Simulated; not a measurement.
**Zn2SnS4, from a guessed structure to a relaxed one**

Starting from a made-up structure for Zn2SnS4, the aim is the relaxed cell, its shortest contacts and, where a second run follows, its electronic structure.

Calculated with an electronic-structure code; DFT, PBE, plane-wave PAW, files of the set soft_1, scalar-relativistic, no spin, cell and ions relaxed at zero pressure; PAW set soft_1.

## 1. Starting point

The structure is orthorhombic, space group Cmmm (No. 65). Conventional cell: a = 7.970 Å, b = 11.206 Å, c = 3.784 Å, α = 90.00°, β = 90.00°, γ = 90.00°. Nearest to Sn lie 6 S at 2.53 to 2.59 Å. Zn has 6 S at 2.76 to 2.82 Å nearest. Nearest to S lie 2 Sn at 2.53 Å and 2 Zn at 2.82 Å. S has 1 Sn at 2.59 Å and 4 Zn at 2.76 Å nearest. Farther neighbours and most contacts between anions are not listed.

## 2. Relaxing cell and atoms

The guess takes its coordinates from another compound and its volume from a rule, so the cell and any free coordinates are relaxed together.

input.yaml

```yaml
crystal:
  lattice:
    - [3.985, -5.603, 0.0]
    - [3.985, 5.603, 0.0]
    - [0.0, 0.0, 3.784]
  atoms:
    - { symbol: Sn, position: [0.0, 0.0, 0.0] }
    - { symbol: Zn, position: [0.0, 0.5, 0.5] }
    - { symbol: Zn, position: [0.5, 0.0, 0.5] }
    - { symbol: S, position: [0.7894, 0.7894, 0.5] }
    - { symbol: S, position: [0.2106, 0.2106, 0.5] }
    - { symbol: S, position: [0.7687, 0.2313, 0.0] }
    - { symbol: S, position: [0.2313, 0.7687, 0.0] }
kpoints:
  mp_grid: { grid: [4, 4, 7] }
scf:
  occupations: { method: fermi_dirac, width: 0.05 }
hamiltonian:
  xc: pbe
  pseudopotentials: { kind: paw, paw: { folder: soft_1 } }
relax:
  f_tol: 0.015
  max_steps: 70
  cell: {}
output:
  forces: true
  stress: true
```

On the command line:

```console
> dft run input.yaml --threads 4 --pin off --max-ram 10240MiB --backend cpu --events-out ev --progress --plain --runs-dir out
```

Numbers of over 12 decimals in the logs are rounded to 6 here.

The program printed:

```text
Engine: dft, aarch64-unknown-linux-gnu
Pseudopotentials: kind: paw
Pseudopotential: Sn, paw, valence charge 14, recommended cutoff 420 eV (normal), soft_1/Sn.paw
Pseudopotential: Zn, paw, valence charge 12, recommended cutoff 420 eV (normal), soft_1/Zn.paw
Pseudopotential: S, paw, valence charge 6, recommended cutoff 420 eV (normal), soft_1/S.paw
Functional definition: PBE
  parameter kappa = 0.804
  parameter beta = 0.066725
  exchange = pbe_x(kappa = kappa, mu = beta*pi^2/3)
  correlation = pbe_c(beta = beta)
Crystal: 7 atoms, lattice volume = 168.978 Å³
Basis set: ecut = 420 eV, 3307 PW (Γ), exchange–correlation on 96×96×54 points (8 copies of the dense FFT grid, shifted against one another)
Bands: 38, of which v1, the nominal top of the filled ones, is band 31 counted from 1 (30 counted from 0)
Symmetry: 8 space group operations
Space group: Cmmm (ITA 65), of the structure as read, at distance tolerance 5.5e-5 Å
k-points: 28 of 112
Non-local potential: Sn, projectors of the file, l = 0: 2, l = 1: 2, l = 2: 2, l = 3: 1
Non-local potential: Zn, projectors of the file, l = 0: 2, l = 1: 2, l = 2: 3, l = 3: 1
Non-local potential: S, projectors of the file, l = 0: 2, l = 1: 2, l = 2: 1
PAW form: soft (Blöchl's): semilocal exchange-correlation on the pseudo side does not see the compensation charge
PAW one-centre angular grid: Sn, 590 points (default); XC on 64 Gauss nodes
PAW one-centre angular grid: Zn, 590 points (default); XC on 64 Gauss nodes
PAW one-centre angular grid: S, 110 points (default); XC on 64 Gauss nodes
Initial density: superposition of atomic densities (chi_scale 0.1, normalization cell, long waves kept (reshape's long-wave potential 0.04 eV rms))
Initial wavefunctions: pseudopotential atomic-orbital guess
Functional: x = pbe(κ = 0.804, μ = 0.219515), c = pbe(β = 0.066725)
SCF iter   1: F=—  HF=-16273.251106 eV  |F-HF|=—  |Δ(HF+E_count)|=         —  Δρ=4.22e-2  dr2=1.88e0  ethr=3.10e-3  ⟨swp⟩=8.5  Hψ=5403  notcnv=0  defer=1
preconditioner: auto → Resta (q_TF=auto, 2.308 Å⁻¹)  ε∞=4.4  [insulator: Δε(μ)=0.395 eV  Ē_g=12.249 eV  σ=0.050 eV  W_gap=0.96  n_scr=36 (ndim 8)  ℏωp=22.5 eV  f_vac=0.087  D(μ)=0.06/eV (n_scr^D=0)  ε∞_Penn≈4.4]
SCF iter   2: F=—  HF=-16272.810077 eV  |F-HF|=—  |Δ(HF+E_count)|=   4.41e-1  Δρ=1.43e-2  dr2=2.83e-1  ethr=3.04e-3  ⟨swp⟩=2.0  Hψ=2019  notcnv=0  defer=55
SCF iter   3: F=—  HF=-16272.770648 eV  |F-HF|=—  |Δ(HF+E_count)|=   3.94e-2  Δρ=9.38e-3  dr2=8.30e-2  ethr=4.56e-4  ⟨swp⟩=2.1  Hψ=2035  notcnv=0  defer=61
SCF iter   4: F=—  HF=-16272.763849 eV  |F-HF|=—  |Δ(HF+E_count)|=   6.80e-3  Δρ=2.57e-3  dr2=8.16e-3  ethr=1.34e-4  ⟨swp⟩=2.0  Hψ=1745  notcnv=0  defer=61
SCF iter   5: F=—  HF=-16272.766975 eV  |F-HF|=—  |Δ(HF+E_count)|=   3.13e-3  Δρ=6.06e-4  dr2=7.81e-4  ethr=1.32e-5  ⟨swp⟩=2.6  Hψ=2091  notcnv=0  defer=61
SCF iter   6: F=—  HF=-16272.767315 eV  |F-HF|=—  |Δ(HF+E_count)|=   3.40e-4  Δρ=1.97e-4  dr2=1.19e-4  ethr=1.26e-6  ⟨swp⟩=2.6  Hψ=1689  notcnv=0  defer=61
SCF iter   7: F=—  HF=-16272.767406 eV  |F-HF|=—  |Δ(HF+E_count)|=   9.10e-5  Δρ=1.29e-4  dr2=4.77e-5  ethr=1.91e-7  ⟨swp⟩=2.1  Hψ=1416  notcnv=0  defer=61
SCF iter   8: F=—  HF=-16272.767428 eV  |F-HF|=—  |Δ(HF+E_count)|=   2.22e-5  Δρ=3.88e-5  dr2=7.01e-6  ethr=7.69e-8  ⟨swp⟩=2.0  Hψ=1659  notcnv=0  defer=61
SCF iter   9: F=—  HF=-16272.767431 eV  |F-HF|=—  |Δ(HF+E_count)|=   2.84e-6  Δρ=2.20e-5  dr2=5.60e-7  ethr=1.13e-8  ⟨swp⟩=2.7  Hψ=1792  notcnv=0  defer=61
SCF iter  10: F=-16272.767432 eV  HF=-16272.767432 eV  |F-HF|=6.23e-8  |Δ(HF+E_count)|=   8.11e-7  Δρ=4.20e-6  dr2=3.80e-8  ethr=1.61e-10  ⟨swp⟩=5.4  Hψ=4427  notcnv=0
SCF 1 converged in 10 iterations: F = -16272.767432 eV  dr2 = 3.80e-8
  greatest PAW one-centre occupation: 0.993 electrons in one spin orbital (limit 2), on the Sn atom at site 0 (counted from 0), in its partial waves of l = 2
relax step   1: F+E_penalty+E_count = -16272.76743189 eV  Δ(F+E_penalty+E_count) = +0.000e0 eV  max|allowed force component| = 1.314e0 eV/Å  Δτ_max = 0.0000 Å  P = -4.555 GPa  Ω = 168.978 Å³  (10 SCF iters, dr2 threshold 1.00e-7 eV, accepted)
Crystal: 7 atoms, lattice volume = 154.358 Å³
Basis set: ecut = 420 eV, 3023 PW (Γ), exchange–correlation on 96×96×54 points (8 copies of the dense FFT grid, shifted against one another)
Initial density: handed on by an earlier stage of this run
Initial wavefunctions: those handed on with the density
iter 1 solved again at ethr=7.01e-5 eV; its pass at ethr=3.10e-3 eV (dr2=4.35e-2 eV) is discarded
SCF iter   1: F=—  HF=-16273.477123 eV  |F-HF|=—  |Δ(HF+E_count)|=         —  Δρ=5.91e-3  dr2=4.79e-2  ethr=7.01e-5  ⟨swp⟩=2.1  Hψ=6414  notcnv=0
preconditioner: auto → Resta (q_TF=auto, 2.344 Å⁻¹)  ε∞=4.7  [insulator: Δε(μ)=0.319 eV  Ē_g=12.168 eV  σ=0.050 eV  W_gap=0.69  n_scr=32 (ndim 8)  ℏωp=23.5 eV  f_vac=0.052  D(μ)=0.60/eV (n_scr^D=0)  ε∞_Penn≈4.7]
SCF iter   2: F=—  HF=-16273.468215 eV  |F-HF|=—  |Δ(HF+E_count)|=   8.91e-3  Δρ=3.26e-3  dr2=1.57e-2  ethr=7.01e-5  ⟨swp⟩=1.2  Hψ=1194  notcnv=0
SCF iter   3: F=—  HF=-16273.466334 eV  |F-HF|=—  |Δ(HF+E_count)|=   1.88e-3  Δρ=8.94e-4  dr2=1.19e-3  ethr=2.53e-5  ⟨swp⟩=2.1  Hψ=1891  notcnv=0
SCF iter   4: F=—  HF=-16273.466071 eV  |F-HF|=—  |Δ(HF+E_count)|=   2.62e-4  Δρ=6.36e-4  dr2=4.70e-4  ethr=1.91e-6  ⟨swp⟩=2.0  Hψ=1673  notcnv=0
SCF iter   5: F=—  HF=-16273.466129 eV  |F-HF|=—  |Δ(HF+E_count)|=   5.76e-5  Δρ=1.60e-4  dr2=1.03e-4  ethr=7.59e-7  ⟨swp⟩=2.0  Hψ=1642  notcnv=0
SCF iter   6: F=—  HF=-16273.466150 eV  |F-HF|=—  |Δ(HF+E_count)|=   2.14e-5  Δρ=8.37e-5  dr2=3.34e-5  ethr=1.67e-7  ⟨swp⟩=2.7  Hψ=1899  notcnv=0
SCF iter   7: F=—  HF=-16273.466161 eV  |F-HF|=—  |Δ(HF+E_count)|=   1.10e-5  Δρ=6.73e-5  dr2=8.81e-6  ethr=5.39e-8  ⟨swp⟩=2.1  Hψ=1755  notcnv=0
SCF iter   8: F=-16273.466161 eV  HF=-16273.466161 eV  |F-HF|=1.33e-7  |Δ(HF+E_count)|=   9.59e-8  Δρ=1.65e-5  dr2=6.12e-7  ethr=1.13e-9  ⟨swp⟩=4.0  Hψ=5175  notcnv=0
SCF 2 converged in 8 iterations: F = -16273.466161 eV  dr2 = 6.12e-7
relax step   2: F+E_penalty+E_count = -16273.46616127 eV  Δ(F+E_penalty+E_count) = -6.987e-1 eV  max|allowed force component| = 7.503e-2 eV/Å  Δτ_max = 0.1950 Å  P = -4.264 GPa  Ω = 154.358 Å³  energy of the carried Pulay correction = +4.353e-3 eV  (8 SCF iters, dr2 threshold 7.00e-7 eV, accepted)
Crystal: 7 atoms, lattice volume = 140.141 Å³
Basis set: ecut = 420 eV, 2773 PW (Γ), exchange–correlation on 96×96×54 points (8 copies of the dense FFT grid, shifted against one another)
iter 1 solved again at ethr=4.93e-5 eV; its pass at ethr=3.10e-3 eV (dr2=3.05e-2 eV) is discarded
SCF iter   1: F=—  HF=-16273.747779 eV  |F-HF|=—  |Δ(HF+E_count)|=         —  Δρ=4.38e-3  dr2=3.07e-2  ethr=4.93e-5  ⟨swp⟩=2.0  Hψ=6486  notcnv=0
preconditioner: auto → Resta (q_TF=auto, 2.382 Å⁻¹)  ε∞=4.9  [insulator: Δε(μ)=0.442 eV  Ē_g=12.441 eV  σ=0.050 eV  W_gap=0.63  n_scr=30 (ndim 8)  ℏωp=24.7 eV  f_vac=0.024  D(μ)=0.60/eV (n_scr^D=0)  ε∞_Penn≈4.9]
SCF iter   2: F=—  HF=-16273.741923 eV  |F-HF|=—  |Δ(HF+E_count)|=   5.86e-3  Δρ=2.33e-3  dr2=9.03e-3  ethr=4.93e-5  ⟨swp⟩=1.8  Hψ=1495  notcnv=0
SCF iter   3: F=—  HF=-16273.741018 eV  |F-HF|=—  |Δ(HF+E_count)|=   9.05e-4  Δρ=9.00e-4  dr2=1.19e-3  ethr=1.46e-5  ⟨swp⟩=2.0  Hψ=1690  notcnv=0
SCF iter   4: F=—  HF=-16273.740751 eV  |F-HF|=—  |Δ(HF+E_count)|=   2.67e-4  Δρ=5.64e-4  dr2=3.42e-4  ethr=1.92e-6  ⟨swp⟩=2.0  Hψ=1671  notcnv=0
SCF iter   5: F=—  HF=-16273.740804 eV  |F-HF|=—  |Δ(HF+E_count)|=   5.30e-5  Δρ=1.41e-4  dr2=6.18e-5  ethr=5.52e-7  ⟨swp⟩=2.0  Hψ=1662  notcnv=0
SCF iter   6: F=—  HF=-16273.740829 eV  |F-HF|=—  |Δ(HF+E_count)|=   2.47e-5  Δρ=5.28e-5  dr2=7.64e-6  ethr=9.97e-8  ⟨swp⟩=2.0  Hψ=1733  notcnv=0
SCF iter   7: F=—  HF=-16273.740839 eV  |F-HF|=—  |Δ(HF+E_count)|=   1.05e-5  Δρ=2.38e-5  dr2=9.36e-7  ethr=1.23e-8  ⟨swp⟩=2.1  Hψ=1778  notcnv=0
SCF iter   8: F=-16273.740841 eV  HF=-16273.740841 eV  |F-HF|=1.04e-7  |Δ(HF+E_count)|=   1.61e-6  Δρ=5.55e-6  dr2=7.71e-8  ethr=1.13e-9  ⟨swp⟩=5.4  Hψ=4229  notcnv=0
SCF 3 converged in 8 iterations: F = -16273.740841 eV  dr2 = 7.71e-8
relax step   3: F+E_penalty+E_count = -16273.74084077 eV  Δ(F+E_penalty+E_count) = -2.747e-1 eV  max|allowed force component| = 1.033e-1 eV/Å  Δτ_max = 0.0993 Å  P = -0.640 GPa  Ω = 140.141 Å³  energy of the carried Pulay correction = +9.300e-3 eV  (8 SCF iters, dr2 threshold 7.00e-7 eV, accepted)
Crystal: 7 atoms, lattice volume = 138.857 Å³
Basis set: ecut = 420 eV, 2721 PW (Γ), exchange–correlation on 96×96×54 points (8 copies of the dense FFT grid, shifted against one another)
iter 1 solved again at ethr=1.90e-6 eV; its pass at ethr=3.10e-3 eV (dr2=1.18e-3 eV) is discarded
SCF iter   1: F=—  HF=-16273.744076 eV  |F-HF|=—  |Δ(HF+E_count)|=         —  Δρ=8.73e-4  dr2=1.23e-3  ethr=1.90e-6  ⟨swp⟩=2.4  Hψ=6209  notcnv=0
preconditioner: auto → Resta (q_TF=auto, 2.385 Å⁻¹)  ε∞=5.0  [insulator: Δε(μ)=0.424 eV  Ē_g=12.463 eV  σ=0.050 eV  W_gap=0.58  n_scr=30 (ndim 8)  ℏωp=24.8 eV  f_vac=0.027  D(μ)=0.58/eV (n_scr^D=0)  ε∞_Penn≈5.0]
SCF iter   2: F=—  HF=-16273.743836 eV  |F-HF|=—  |Δ(HF+E_count)|=   2.40e-4  Δρ=4.79e-4  dr2=3.86e-4  ethr=1.90e-6  ⟨swp⟩=1.0  Hψ=1064  notcnv=0
SCF iter   3: F=—  HF=-16273.743783 eV  |F-HF|=—  |Δ(HF+E_count)|=   5.35e-5  Δρ=9.88e-5  dr2=1.62e-5  ethr=6.22e-7  ⟨swp⟩=2.0  Hψ=1790  notcnv=0
SCF iter   4: F=—  HF=-16273.743787 eV  |F-HF|=—  |Δ(HF+E_count)|=   4.29e-6  Δρ=6.79e-5  dr2=4.37e-6  ethr=2.61e-8  ⟨swp⟩=2.0  Hψ=1681  notcnv=0
SCF iter   5: F=—  HF=-16273.743788 eV  |F-HF|=—  |Δ(HF+E_count)|=   8.36e-7  Δρ=4.22e-5  dr2=1.39e-6  ethr=7.06e-9  ⟨swp⟩=2.0  Hψ=1676  notcnv=0
SCF iter   6: F=-16273.743788 eV  HF=-16273.743788 eV  |F-HF|=1.10e-7  |Δ(HF+E_count)|=   4.96e-7  Δρ=7.72e-6  dr2=1.07e-7  ethr=1.13e-9  ⟨swp⟩=5.9  Hψ=4285  notcnv=0
SCF 4 converged in 6 iterations: F = -16273.743788 eV  dr2 = 1.07e-7
relax step   4: F+E_penalty+E_count = -16273.74378766 eV  Δ(F+E_penalty+E_count) = -2.947e-3 eV  max|allowed force component| = 1.099e-1 eV/Å  Δτ_max = 0.0122 Å  P = +0.198 GPa  Ω = 138.857 Å³  energy of the carried Pulay correction = +9.788e-3 eV  (6 SCF iters, dr2 threshold 7.00e-7 eV, accepted)
Crystal: 7 atoms, lattice volume = 138.822 Å³
Basis set: ecut = 420 eV, 2705 PW (Γ), exchange–correlation on 96×96×54 points (8 copies of the dense FFT grid, shifted against one another)
iter 1 solved again at ethr=2.52e-7 eV; its pass at ethr=3.10e-3 eV (dr2=1.56e-4 eV) is discarded
SCF iter   1: F=—  HF=-16273.745387 eV  |F-HF|=—  |Δ(HF+E_count)|=         —  Δρ=4.06e-4  dr2=2.26e-4  ethr=2.52e-7  ⟨swp⟩=3.0  Hψ=5887  notcnv=0
preconditioner: auto → Resta (q_TF=auto, 2.385 Å⁻¹)  ε∞=5.0  [insulator: Δε(μ)=0.423 eV  Ē_g=12.449 eV  σ=0.050 eV  W_gap=0.62  n_scr=30 (ndim 8)  ℏωp=24.8 eV  f_vac=0.026  D(μ)=0.59/eV (n_scr^D=0)  ε∞_Penn≈5.0]
SCF iter   2: F=—  HF=-16273.745346 eV  |F-HF|=—  |Δ(HF+E_count)|=   4.07e-5  Δρ=2.28e-4  dr2=7.68e-5  ethr=2.52e-7  ⟨swp⟩=1.0  Hψ=1064  notcnv=0
SCF iter   3: F=—  HF=-16273.745330 eV  |F-HF|=—  |Δ(HF+E_count)|=   1.61e-5  Δρ=4.12e-5  dr2=2.38e-6  ethr=1.24e-7  ⟨swp⟩=2.1  Hψ=1789  notcnv=0
SCF iter   4: F=-16273.745331 eV  HF=-16273.745331 eV  |F-HF|=9.07e-8  |Δ(HF+E_count)|=   5.46e-7  Δρ=2.11e-5  dr2=5.73e-7  ethr=1.13e-9  ⟨swp⟩=5.9  Hψ=4376  notcnv=0
SCF 5 converged in 4 iterations: F = -16273.745331 eV  dr2 = 5.73e-7
relax step   5: F+E_penalty+E_count = -16273.74533053 eV  Δ(F+E_penalty+E_count) = -1.543e-3 eV  max|allowed force component| = 2.076e-3 eV/Å  Δτ_max = 0.0106 Å  P = +0.023 GPa  Ω = 138.822 Å³  energy of the carried Pulay correction = +9.802e-3 eV  (4 SCF iters, dr2 threshold 7.00e-7 eV, accepted)
Basis set: ecut = 420 eV, 2705 PW (Γ), exchange–correlation on 90×90×50 points (8 copies of the dense FFT grid, shifted against one another)
Initial wavefunctions: pseudopotential atomic-orbital guess (no wavefunctions were taken with the density)
iter 1 solved again at ethr=1.14e-6 eV; its pass at ethr=3.10e-3 eV (dr2=7.08e-4 eV) is discarded
SCF iter   1: F=—  HF=-16273.737507 eV  |F-HF|=—  |Δ(HF+E_count)|=         —  Δρ=4.39e-4  dr2=9.40e-5  ethr=1.14e-6  ⟨swp⟩=3.7  Hψ=8298  notcnv=0
preconditioner: auto → Resta (q_TF=auto, 2.385 Å⁻¹)  ε∞=5.0  [insulator: Δε(μ)=0.423 eV  Ē_g=12.449 eV  σ=0.050 eV  W_gap=0.61  n_scr=30 (ndim 8)  ℏωp=24.8 eV  f_vac=0.026  D(μ)=0.59/eV (n_scr^D=0)  ε∞_Penn≈5.0]
SCF iter   2: F=—  HF=-16273.737521 eV  |F-HF|=—  |Δ(HF+E_count)|=   1.39e-5  Δρ=5.49e-4  dr2=1.88e-4  ethr=1.52e-7  ⟨swp⟩=2.0  Hψ=1667  notcnv=0
SCF iter   3: F=—  HF=-16273.737526 eV  |F-HF|=—  |Δ(HF+E_count)|=   5.07e-6  Δρ=1.31e-4  dr2=9.38e-6  ethr=1.52e-7  ⟨swp⟩=2.0  Hψ=1670  notcnv=0
SCF iter   4: F=—  HF=-16273.737485 eV  |F-HF|=—  |Δ(HF+E_count)|=   4.03e-5  Δρ=2.50e-5  dr2=2.06e-7  ethr=1.51e-8  ⟨swp⟩=2.0  Hψ=1680  notcnv=0
SCF iter   5: F=—  HF=-16273.737487 eV  |F-HF|=—  |Δ(HF+E_count)|=   1.39e-6  Δρ=3.03e-6  dr2=1.12e-8  ethr=3.33e-10  ⟨swp⟩=2.1  Hψ=1795  notcnv=0
SCF iter   6: F=—  HF=-16273.737487 eV  |F-HF|=—  |Δ(HF+E_count)|=   8.68e-9  Δρ=1.03e-6  dr2=2.14e-9  ethr=1.80e-11  ⟨swp⟩=2.1  Hψ=1793  notcnv=0
SCF iter   7: F=—  HF=-16273.737487 eV  |F-HF|=—  |Δ(HF+E_count)|=   1.19e-9  Δρ=4.04e-7  dr2=3.99e-10  ethr=3.45e-12  ⟨swp⟩=2.0  Hψ=1483  notcnv=0
SCF iter   8: F=-16273.737487 eV  HF=-16273.737487 eV  |F-HF|=4.00e-11  |Δ(HF+E_count)|=  1.86e-10  Δρ=1.16e-7  dr2=3.35e-11  ethr=1.00e-12  ⟨swp⟩=4.0  Hψ=4870  notcnv=0
SCF 6 converged in 8 iterations: F = -16273.737487 eV  dr2 = 3.35e-11
relax step   6: F+E_penalty+E_count = -16273.73748670 eV  Δ(F+E_penalty+E_count) = +7.844e-3 eV  max|allowed force component| = 1.875e-3 eV/Å  Δτ_max = 0.0000 Å  P = -0.003 GPa  Ω = 138.822 Å³  stress off target by 3.16e-2 GPa  SCF on the basis re-selected at this cell (its energy is not comparable with the rows above)  (8 SCF iters)
basis re-selected at this cell: Δ(F+E_penalty+E_count) = +7.844e-3 eV, ΔP = -0.026 GPa vs the last step (what re-selecting the basis moved, of the pressure what is left beyond the Pulay correction that the steps carried, after the strain that the cell walked since its last selection, with what the two solves' SCF thresholds leave and, on support functions, any second-order correction that the steps lacked; it is no measure of the basis error at this ecutwfc). The dense FFT grid was sized anew with the basis: this SCF ran on 45×45×25 points, the steps before it on 48×48×27, so part of this shift can come from that change (see relax.cell in the input reference). [rest of the remark cut]
SCF converged after 8 iterations
Free energy (F): -16273.737487 eV
Harris-Foulkes:  -16273.737487 eV  (|F-HF|=4.00e-11)
Internal energy: -16273.731349 eV  (E = F + TS)
E sigma→0 (E₀):  -16273.734418 eV
Entropy (-TS):   -0.006138 eV (-0.877 meV/atom)
Fermi energy:    7.015112 eV
--- Per-component energies (eV) ---
  E_band       = -61.594811
  E_kinetic    = 880.909893
  E_local      = -6125.203368  (includes V_loc(G=0)·N_el)
  E_nonlocal   = 1928.736577
  E_hartree    = 2486.561019
  E_xc         = -635.124342
  E_vxc        = -509.169351  (∫ρ·V_xc dr)
  E_paw        = -10604.416097  (= ΣΔE_a)
  E_vpaw       = -1209.990349  (= ΣTr[D̂ρ^β])
  E_aug_tail   = -0.000190  (compensation charges beyond the density's cutoff)
  E_ewald      = -4205.194842
  E_smearing   = -0.006138  (= −TS)
  E_closure    = -0.000000  (closes the sum)
  Σ components = -16273.737487   (vs F -16273.737487, Δ=0.00e0)
--- Forces (eV/Å), atoms counted from 1 ---
  atom   1  Sn     0.00000000     0.00000000     0.00000000
  atom   2  Zn     0.00000000     0.00000000     0.00000000
  atom   3  Zn     0.00000000    -0.00000000     0.00000000
  atom   4  S      0.00183058     0.00000000     0.00000000
  atom   5  S     -0.00183058     0.00000000     0.00000000
  atom   6  S      0.00000000     0.00187521     0.00000000
  atom   7  S      0.00000000    -0.00187521     0.00000000
  max |Σ_I F_I| component: 2.17e-19 eV/Å
--- Stress (GPa, compression-positive) ---
       -0.031590       0.000000       0.000000
        0.000000       0.011969       0.000000
        0.000000       0.000000       0.011032
  P = ⅓ Tr σ = -0.0029 GPa (-0.029 kbar)
--- Relaxed structure (5 steps of the walk, 5 accepted, 1 SCFs on fresh bases) ---
  F+E_penalty+E_count = -16273.73748670 eV   max|allowed force component| = 1.875e-3 eV/Å   (the final SCF, on the basis selected at the relaxed cell)
  cell:  # Å, volume = 138.8219 Å³
    - [3.663433, -5.183909, 0.0]
    - [3.663433, 5.183909, 0.0]
    - [0.0, 0.0, 3.654957]
  atoms:
    - { symbol: Sn, position: [-3.2334742603962237e-19, -6.716543884658061e-19, 0.0] }
    - { symbol: Zn, position: [2.7755575615628914e-17, 0.5, 0.500000] }
    - { symbol: Zn, position: [0.5, 2.7755575615628914e-17, 0.500000] }
    - { symbol: S, position: [0.752683, 0.752683, 0.500000] }
    - { symbol: S, position: [0.247317, 0.247317, 0.500000] }
    - { symbol: S, position: [0.754472, 0.245528, 0.0] }
    - { symbol: S, position: [0.245528, 0.754472, 0.0] }
```

Wall time 14 s (4 threads of Arm Neoverse V2, shared host); peak memory 0.59 GiB.

The steps of the relaxation:

```csv
step,energy less that of the first step (eV),largest force component (eV/Å),pressure (GPa),volume (Å³)
1,0.0000,1.3138,-4.55,168.98
2,-0.6987,0.0750,-4.26,154.36
3,-0.9734,0.1033,-0.64,140.14
4,-0.9764,0.1099,0.20,138.86
5,-0.9779,0.0021,0.02,138.82
6*,-0.9701,0.0019,0.00,138.82
```

Relaxation steps marked * repeat the geometry before them on a plane-wave basis chosen anew for their cell, so energy and pressure can jump there.

The run keeps the 8 symmetry operations that it works with, so distortions that break them were not tested.

```
conventional cell, symmetrised  before   after   change
                         a (Å)   7.970   7.327   -8.1 %
                         b (Å)  11.206  10.368   -7.5 %
                         c (Å)   3.784   3.655   -3.4 %
              volume (Å³/atom)   24.14   19.83  -17.8 %
```

The atoms that moved most (Å, as changes of fractional coordinates times the final cell):

```csv
atom,dx,dy,dz,length
S4,-0.269,0.000,0.000,0.269
S5,0.269,0.000,0.000,0.269
S7,0.000,-0.148,0.000,0.148
S6,0.000,0.148,0.000,0.148
```

The relaxed structure:

```
Sn Zn S
1.0
     3.66343   -5.18391    0.00000
     3.66343    5.18391    0.00000
     0.00000    0.00000    3.65496
Sn Zn S
1 2 4
Direct
  0.00000 0.00000 0.00000
  0.00000 0.50000 0.50000
  0.50000 0.00000 0.50000
  0.75268 0.75268 0.50000
  0.24732 0.24732 0.50000
  0.75447 0.24553 0.00000
  0.24553 0.75447 0.00000
```

This step gave:

```
free energy             : -16273.7375 eV
energy at zero smearing : -16273.7344 eV
smearing term TS        : 0.006138 eV
Fermi energy            : 7.015 eV
gap by band count       : 0.08477 eV
electrons               : 62
symmetry operations     : 8
pressure                : -0.002863 GPa
```

The shortest distance of each pair, which need not be the same contact before and after:

```csv
pair,guess (Å),relaxed (Å)
S–Sn,2.529,2.546
S–Zn,2.756,2.588
S–S,3.357,3.620
Sn–Sn,3.784,3.655
Zn–Zn,3.784,3.655
```

The relaxation ends with a largest force component of 0.0019 eV/Å and a pressure of 0.00 GPa.

## 3. Results

```json
{
 "space group, relaxed": "Cmmm",
 "conventional cell": "a = 7.327, b = 10.368, c = 3.655 Å; α = 90.0°, β = 90.0°, γ = 90.0°",
 "volume per atom": "19.83 Å³ (guess 24.14)"
}
```

**Reading.** Zn2SnS4 relaxes to Cmmm with a = 7.327, b = 10.368 and c = 3.655 Å. The guessed volume was 22 % too large. The space group Cmmm was held in the relaxation, so the end point is a stationary structure within it and may be a saddle against distortions or other arrangements. Mesh and cutoff weren't tested. No dispersion term is used, so weakly bound directions may come out too long. Nothing here tests whether the compound is stable against decomposition.

[Logs are printed without paths, hosts, clocks, repeated set-up lines and the standing remarks that a program may print on its own settings, such as how far it seeks lower states.]

[Hosts, paths, dates, database ids (printed as entryN), source tags and the programs' standing remarks are cut or masked in the printed files.]
